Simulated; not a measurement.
# NaSnF3 (model cell, started as cubic perovskite with Sn in the octahedra), mode at Γ of 192.9i cm⁻¹, pattern of space group no. 38: energy from the parent against largest atomic shift, fitted and tested on a withheld row

System: NaSnF3 (model cell, started as cubic perovskite with Sn in the octahedra), mode at Γ of 192.9i cm⁻¹, pattern of space group no. 38, 1 Na, 1 Sn and 3 F in the cell. Cell as run: a = 4.550, b = 4.550, c = 4.550 Å, angles 90.0, 90.0, 90.0°, 5 atoms. From the study “NaSnF3 (model cell, started as cubic perovskite with Sn in the octahedra): following an unstable mode”.

Method: DFT LDA, scalar-relativistic, plane waves, PAW; PAW set soft_1. Settings shared by all rows: cutoff 420 eV. Each path keeps the symmetry of its pattern, so a lower phase may lie along a pattern not tried. Spin-orbit coupling is left out, which can matter for the heavy elements here. The starting cell was built on a prototype and not taken from a measurement, so the phase need not exist.

Results; the value marked ? is withheld:

| largest atomic shift (Å) | energy from the parent (meV/atom) |
| --- | --- |
| 0 | 0.0 |
| 0.04 | -1.2 |
| 0.08 | -4.8 |
| 0.14 | -13.4 |
| 0.22 | -26.6 |
| 0.32 | ? |
| 0.45 | -4.4 |
| 0.6 | 163.6 |

Choose a law, fit it, and give the withheld energy from the parent (largest atomic shift = 0.32 Å).

**Law.** Measured from the parent, where it is zero, the energy is expanded in even powers of the amplitude, as for a mode whose two signs are alike. In symbols, E = c2 u² + c4 u⁴ + c6 u⁶, with energy from the parent in meV/atom.

**Fit.** Least squares on 6 rows gives c2 = -736.514, c4 = 3815.92 and c6 = -1410.35.

| largest atomic shift (Å) | computed | fit | computed − fit |
| --- | --- | --- | --- |
| 0.04 | -1.2 | -1.17 | -0.03 |
| 0.08 | -4.8 | -4.56 | -0.24 |
| 0.14 | -13.4 | -12.98 | -0.42 |
| 0.22 | -26.6 | -26.87 | 0.27 |
| 0.45 | -4.4 | -4.38 | -0.02 |
| 0.6 | 163.6 | 163.60 | 0.00 |

The quadratic term is negative, so the parent is unstable along this mode; the fit's minimum lies at u = 0.32 Å, 36.9 meV/atom down.

**Prediction.** At largest atomic shift = 0.32 Å the law predicts -36.92 meV/atom. The computed value is -35.2 meV/atom, 1.72 above the prediction (4.7 % of it). The row lies between fitted rows, so this is an interpolation. The miss is 7.6 times the rms residual of the fit, 0.23.

Wall times in the study that this comes from, which may hold more runs than are used here (LDA, NaSnF3, 5 atoms, cutoff 420 eV):

| run | k-mesh | q-mesh | hardware | runs | wall time |
| --- | --- | --- | --- | --- | --- |
| SCF | 4×4×4 | – | 8 threads of Arm Neoverse V2, shared host | 1 | 0.57 s |
| cell relaxation | 6×6×6 | – | 8 threads of Arm Neoverse V2, shared host | 2 | 3 to 3.2 s each |
| cell relaxation | 8×8×8 | – | 8 threads of Arm Neoverse V2, shared host | 2 | 1.9 to 3.5 s each |
| DFPT phonons | 8×8×8 | – | 8 threads of Arm Neoverse V2, shared host | 1 | 49 s |
| cell relaxation | 12×12×12 | – | 8 threads of Arm Neoverse V2, shared host | 3 | 3.9 s to 5.7 min each |
| DFPT phonons | 12×12×12 | – | 8 threads of Arm Neoverse V2, shared host | 1 | 2.2 min |
| DFPT phonons | 12×12×12 | 2×2×2 | 8 threads of Arm Neoverse V2, shared host | 1 | 3.6 min |
| SCF | 12×12×12 | – | 8 threads of Arm Neoverse V2, shared host | 23 | 2.1 to 23 s each |
| cell relaxation | 6×6×4 | – | 8 threads of Arm Neoverse V2, shared host | 1 | 6.4 s |
| DFPT phonons | 6×6×4 | – | 8 threads of Arm Neoverse V2, shared host | 1 | 40 s |
| DFPT phonons | 6×6×6 | – | 8 threads of Arm Neoverse V2, shared host | 1 | 48 s |
| SCF | 12×12×12 | – | 8 threads of Arm Neoverse V2, overloaded host | 4 | 43 to 65 s each |

[Hosts, paths, dates, database ids (printed as entryN), source tags and the programs' standing remarks are cut or masked in the printed files.]
